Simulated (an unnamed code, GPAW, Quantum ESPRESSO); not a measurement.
# A ZnO sheet with a substitutional Co in every 8 sites: bands and core levels

What would XPS and angle-resolved spectra of a ZnO sheet with a substitutional Co in every 8 sites look like?

Main program and level: unnamed code, Quantum ESPRESSO 7.5 and GPAW 26.7.0; DFT, PBE, plane-wave PAW, default files, scalar-relativistic, in the first sound run; inputs show where later runs differ.

Report form: the programs' logs are mostly left out.

## Step 1: The starting structure

The cell holds 2 atoms: 1 Zn and 1 O. Its edges and angles: a = 3.290 Å, b = 3.290 Å, c = 16.000 Å, α = 90.0°, β = 90.0°, γ = 120.0°. It derives from ZnO. Vacuum lies along c.

## Step 2: The plain sheet

The plain sheet, as typed and not relaxed, is the reference.

input.yaml reads:

```yaml
crystal:
  lattice:
    - [3.29, 0.0, 0.0]
    - [-1.645, 2.8492235785, 0.0]
    - [0.0, 0.0, 16.0]
  atoms:
    - { symbol: Zn, position: [0.3333333333, 0.6666666667, 0.5] }
    - { symbol: O, position: [0.6666666667, 0.3333333333, 0.5] }
kpoints:
  mp_grid: { grid: [24, 24, 1] }
  band_path:
    path:
      - [0.3333333333333, 0.3333333333333, 0.0]
      - [0.0, 0.0, 0.0]
      - [0.5, 0.0, 0.0]
      - [0.3333333333333, 0.3333333333333, 0.0]
    npoints: 20
scf:
  occupations: { method: fermi_dirac, width: 0.03 }
  n_extra_bands: 8
hamiltonian:
  xc: pbe
  pseudopotentials: { kind: paw }
output:
  forces: true
  write_potential: true
  volumetric_format: []
  efg: { contact_densities: true }
  dos:
    projected: true
    de: 0.05
    e_range: [-30, 12]
    method: { smearing: { sigma: 0.1, scheme: gaussian } }
  fatbands: true
```

On the command line:

```
> dft run input.yaml --threads 8 --pin off --max-ram 22528MiB --backend cpu --events-out ev --progress --plain --runs-dir out
```

It took 3.3 s on 8 threads of AMD EPYC 7R43, shared host; peak memory 0.72 GiB; 22 s of CPU time.

This step gave:

* free energy: -3886.4027 eV
* Fermi energy: -2.419 eV
* symmetry operations: 12
* gap on the k-mesh: 1.654 eV
* zero of energy: valence-band maximum
* share of occupied states in no projected shell: 0.0095 of the occupied states in the window
* gap on the path: 1.654 eV
* least direct gap on the path: 1.654 eV
* valence top on path: 0 eV
* ionisation potential, upper face: 5.231 eV
* upper vacuum level less the lowest empty level (Kohn–Sham affinity): 3.577 eV
* ionisation potential, lower face: 5.231 eV

The electronic bands at the labelled points (eV, zero at the valence-band maximum; v1 is the highest filled band, c1 the lowest empty one):

```csv
point,v4,v3,v2,v1,c1,c2,c3
K,-4.11,-3.67,-3.63,-0.70,6.82,7.23,8.93
halfway,-4.69,-2.27,-1.47,-1.34,4.22,5.39,6.72
Γ,-4.75,-2.47,0.00,0.00,1.65,4.50,5.11
halfway,-4.71,-2.01,-1.67,-0.88,3.70,5.19,6.32
M,-4.57,-3.73,-1.83,-0.88,6.03,6.24,7.72
halfway,-4.48,-3.76,-2.54,-0.80,6.47,6.65,8.06
K,-4.11,-3.67,-3.63,-0.70,6.82,7.23,8.93
```

Of the projections kept (Zn1, O2, not projected), the largest for each band there; the rest of the weight can lie on other orbitals:

```csv
point,v4,v3,v2,v1,c1,c2,c3
K,Zn1 0.96,O2 0.84,Zn1 0.58,O2 0.88,not projected 1.00,Zn1 0.68,not projected 0.97
Γ,Zn1 1.00,O2 0.93,O2 0.71,O2 0.71,Zn1 0.76,not projected 0.96,not projected 0.99
M,Zn1 0.94,Zn1 0.70,O2 0.76,O2 0.88,Zn1 0.52,not projected 0.99,not projected 0.78
K,Zn1 0.96,O2 0.84,Zn1 0.58,O2 0.88,not projected 1.00,Zn1 0.68,not projected 0.97
```

The DOS has structure finer than the step of the table below, so its rows give means over 1 eV, whole bins alone (the curve runs from -19.1 to 9.97 eV). Peaks (eV: height): total -16.9: 5.34, -6.0: 5.41, -5.2: 9.01, -4.7: 12.7; Zn 3d -6.0: 3.40, -5.2: 7.75, -4.7: 12.4; O 2p -6.0: 1.77, -5.2: 1.25, -0.8: 2.89; Zn 4s 5.2: 0.426, 5.7: 0.525, 6.1: 0.663, 6.5: 0.354; Zn 4p* 6.3: 2.21, 8.0: 2.17, 8.7: 2.34, 9.4: 3.70.

* holds the states left over by the projection beside any projected weight of its own. Table of DOS by E, zero at the valence-band maximum; means over each step; values in states/eV/cell:

```csv
E (eV),total,Zn 3d,O 2p,Zn 4s,Zn 4p*,O 2s
-18,0.0161,3.6e-4,0,0.00305,0,0.0127
-17,1.98,0.0582,5.1e-4,0.150,0,1.77
-16,0,0,0,0,0,0
-15,0,0,0,0,0,0
-14,0,0,0,0,0,0
-13,0,0,0,0,0,0
-12,0,0,0,0,0,0
-11,0,0,0,0,0,0
-10,0,0,0,0,0,0
-9,0,0,0,0,0,0
-8,0,0,0,0,0,0
-7,1.3e-5,0,4.1e-6,0,0,0
-6,2.76,1.76,0.884,0.0998,0.00655,0.00610
-5,6.86,6.29,0.491,0.0498,0.00834,0.0154
-4,0.974,0.614,0.243,0.0973,0.00714,0.0116
-3,1.08,0.416,0.513,0.115,0.0211,0.0201
-2,1.81,0.377,1.29,0.0556,0.0660,0.0175
-1,2.23,0.358,1.78,0.0266,0.0562,0.00987
0,0.291,0.0782,0.203,0.00381,0.00521,0.00140
1,2.7e-4,0,0,2.0e-4,8.8e-6,5.5e-5
2,0.129,0.00276,0.0127,0.0862,0.00598,0.0214
3,0.259,0.00495,0.0413,0.160,0.0221,0.0304
4,0.360,0.00469,0.0564,0.203,0.0696,0.0266
5,1.23,0.00543,0.0895,0.244,0.874,0.0203
6,2.20,0.00742,0.112,0.330,1.73,0.0160
7,1.74,0.00358,0.0683,0.183,1.48,0.00546
8,1.87,0.00283,0.0403,0.0709,1.75,0.00341
9,2.73,0.00320,0.0413,0.0440,2.64,0.00167
```

Maxima picked by a test of local sharpness, so broad peaks and shoulders can be missing; peaks within 0.45 eV of a curve's cut are left out. Valence peaks, by row:

```csv
photon energy (eV),binding energy (eV),height (% of the maximum within 13 eV),main shell,its share (%)
21.2,5.951,78.11,O 2p,76.86
21.2,5.201,74.12,O 2p,50.14
21.2,4.801,67.12,Zn 3d,89.87
21.2,3.651,28.63,O 2p,81.95
21.2,1.801,61.49,O 2p,95.56
21.2,0.9015,100,O 2p,97.18
60,17,13.43,O 2s,90.27
60,6.001,41.96,Zn 3d,70.28
60,5.151,67.39,Zn 3d,89.01
60,4.751,100,Zn 3d,98.67
60,3.651,13.22,Zn 3d,62.19
60,1.801,16.47,O 2p,73.95
60,0.9015,24.58,O 2p,81.96
400,17,12.35,O 2s,89.07
400,6.001,31.22,Zn 3d,95.47
400,5.151,61.4,Zn 3d,98.74
400,4.751,100,Zn 3d,99.73
400,3.651,8.985,Zn 3d,92.46
400,1.851,5.626,Zn 3d,76.26
400,0.9015,6.572,Zn 3d,67.52
1487,17,28.59,O 2s,93.33
1487,6.001,31.32,Zn 3d,94.76
1487,5.151,60.99,Zn 3d,99
1487,4.751,100,Zn 3d,99.31
1487,3.651,9.557,Zn 3d,86.57
1487,1.851,5.53,Zn 3d,77.26
1487,0.9015,6.166,Zn 3d,71.67
9252,17,164.6,O 2s,90.45
9252,5.951,41.57,Zn 3d,64.2
9252,5.151,56.17,Zn 3d,98.07
9252,4.751,100,Zn 3d,90.62
9252,3.651,25.81,Zn 4s,66.79
9252,1.951,9.522,Zn 3d,40.17
9252,0.9515,8.167,Zn 3d,49.34
```

From the valence-band maximum. Planar mean, electrostatic potential against z:

```csv
z (Å),"planar mean, electrostatic potential (eV)"
0.0,5.23
0.5,5.23
1.0,5.23
1.5,5.23
2.0,5.23
2.5,5.23
3.0,5.23
3.5,5.23
4.0,5.23
4.5,5.23
5.0,5.23
5.5,5.21
6.0,5.13
6.5,4.81
7.0,3.30
7.5,-5.15
8.0,-13.0
8.5,-5.15
9.0,3.30
9.5,4.81
10.0,5.13
10.5,5.21
11.0,5.23
11.5,5.23
12.0,5.23
12.5,5.23
13.0,5.23
13.5,5.23
14.0,5.23
14.5,5.23
15.0,5.23
15.5,5.23
```

Recipe: projected DOS times atomic cross section and asymmetry factor (unpolarised light, 45° from the beam), occupied states only, Fermi edge at 77 K, a Lorentzian width of 0.05 eV growing by 0 eV per eV of binding energy, and a resolution of 0.2 eV. Each atom is damped by exp[−depth/(λ cos θ)], θ = 60° from the normal, λ from the universal curve. Curves are cut 10 eV under the photon energy, above any shell that the free atom's threshold puts out of reach, or at the lower edge of the window: 11.2 eV at 21.2 eV, 19.2 eV at 60 eV, 19.2 eV at 400 eV, 19.2 eV at 1486.7 eV and 19.2 eV at 9251.7 eV. Matrix elements of the solid and inelastic losses aren't modelled, nor non-dipole terms, which matter above 3 keV.

How the area divides among the shells (%):

```csv
shell,21.2 eV,60 eV,400 eV,1486.7 eV,9251.7 eV
Zn 4s,0.0,0.1,0.3,1.6,19.1
Zn 3d,22.7,66.7,90.6,84.0,42.9
O 2s,0.0,4.2,5.1,11.5,35.9
O 2p,77.2,29.0,4.0,2.8,1.5
```

## Step 3: Relaxing the atoms

System of this step: Zn4CoO3. The cell holds 8 atoms: 1 Co, 4 Zn and 3 O. Its edges and angles: a = 6.580 Å, b = 6.580 Å, c = 14.602 Å, α = 90.0°, β = 90.0°, γ = 120.0°. It derives from ZnO. How the cell was made: modified sheet; atom substituted; group: Co. Vacuum lies along c.

Levels and vacuum steps follow bond lengths, so the atoms are relaxed first. A dipole correction cancels the field between unlike faces.

input.yaml reads:

```yaml
crystal:
  lattice:
    - [6.58, 0.0, 0.0]
    - [-3.29, 5.6984471569, 0.0]
    - [0.0, 0.0, 14.6017260665]
  atoms:
    - { symbol: Co, position: [0.334727123, 0.168010577, 0.520604621], spin: 2.0 }
    - { symbol: Zn, position: [0.164950867, 0.332873426, 0.482756535], spin: 0.3 }
    - { symbol: Zn, position: [0.667527615, 0.833952926, 0.482666034] }
    - { symbol: O, position: [0.335947461, 0.66162412, 0.482179286] }
    - { symbol: Zn, position: [0.166008961, 0.82901269, 0.481042086], spin: 0.3 }
    - { symbol: O, position: [0.83230177, 0.667667437, 0.480934371] }
    - { symbol: O, position: [0.831422211, 0.164348544, 0.480373246] }
    - { symbol: Zn, position: [0.665441018, 0.333724575, 0.479395379], spin: 0.3 }
magnetization:
  spin_polarized: true
kpoints:
  mp_grid: { grid: [6, 6, 1] }
scf:
  occupations: { method: fermi_dirac, width: 0.03 }
  n_extra_bands: 8
hamiltonian:
  xc: pbe
  pseudopotentials: { kind: paw }
output:
  forces: true
  write_potential: true
  volumetric_format: []
efield:
  axis: 3
  dipole_correction: true
relax:
  f_tol: 0.03
  max_steps: 45
```

The job ended after 5 min (8 threads; peak memory 3 GiB).

Step by step:

```csv
step,energy less that of the first step (eV),largest force component (eV/Å)
1,0.0000,4.3448
2,-1.3368,2.4366
3,-1.8289,1.7155
4,-2.1232,0.6944
5,-2.3413,0.3436
6,-2.3799,0.1572
7,-2.3791,0.1448
8,-2.3872,0.0760
9,-2.3889,0.0469
10,-2.3889,0.0411
11,-2.3894,0.0030
```

Relaxation step 7 was tried and not accepted.

The atoms that moved most (Å):

```csv
atom,dx,dy,dz,length
Co1,-0.040,-0.035,0.881,0.883
O4,-0.010,0.035,-0.277,0.279
Zn3,0.029,0.007,-0.255,0.257
O6,0.032,-0.024,-0.237,0.240
O7,0.007,0.029,-0.229,0.231
Zn8,-0.027,-0.031,0.040,0.057
Zn5,0.013,-0.010,0.051,0.054
Zn2,-0.003,0.028,0.026,0.038
```

The relaxed structure:

```cif
data_structure
_symmetry_space_group_name_H-M 'P 1'
_symmetry_Int_Tables_number 1
_cell_length_a 6.5800
_cell_length_b 6.5800
_cell_length_c 14.6017
_cell_angle_alpha 90.000
_cell_angle_beta 90.000
_cell_angle_gamma 120.000
_cell_volume 547.50
loop_
_atom_site_label
_atom_site_type_symbol
_atom_site_fract_x
_atom_site_fract_y
_atom_site_fract_z
_atom_site_occupancy
Co1 Co 0.32551 0.16186 0.58095 1
Zn2 Zn 0.16698 0.33787 0.48450 1
Zn3 Zn 0.67253 0.83518 0.46520 1
O4 O 0.33751 0.66779 0.46322 1
Zn5 Zn 0.16709 0.82731 0.48456 1
O6 O 0.83510 0.66344 0.46472 1
O7 O 0.83501 0.16951 0.46470 1
Zn8 Zn 0.65860 0.32826 0.48210 1
```

Numbers from this step:

```
free energy             : -20100.2119 eV
energy at zero smearing : -20100.2115 eV
smearing term TS        : 9.79e-4 eV
Fermi energy            : -0.9802 eV
gap by band count       : 0.2667 eV
magnetization           : 1.000 μB
absolute magnetization  : 1.840 μB
site moments            : 1.290, -0.01037, -8.13e-4, -0.02079, -0.01038, -0.02217, -0.02217, -0.01614 μB
symmetry operations     : 1
```

The relaxation ends 299 meV an atom lower, with a largest force component of 0.0030 eV/Å.

(Part 1 of 3 ends here.)

[Logs are printed without paths, hosts, clocks, repeated set-up lines and the standing remarks that a program may print on its own settings, such as how far it seeks lower states.]

[Hosts, paths, dates, database ids (printed as entryN), source tags and the programs' standing remarks are cut or masked in the printed files.]

[Maps of the electrostatic potential energy from the unnamed code leave out the sawtooth potential of an applied field or a dipole correction, so their vacuum need not be flat; work functions include it.]
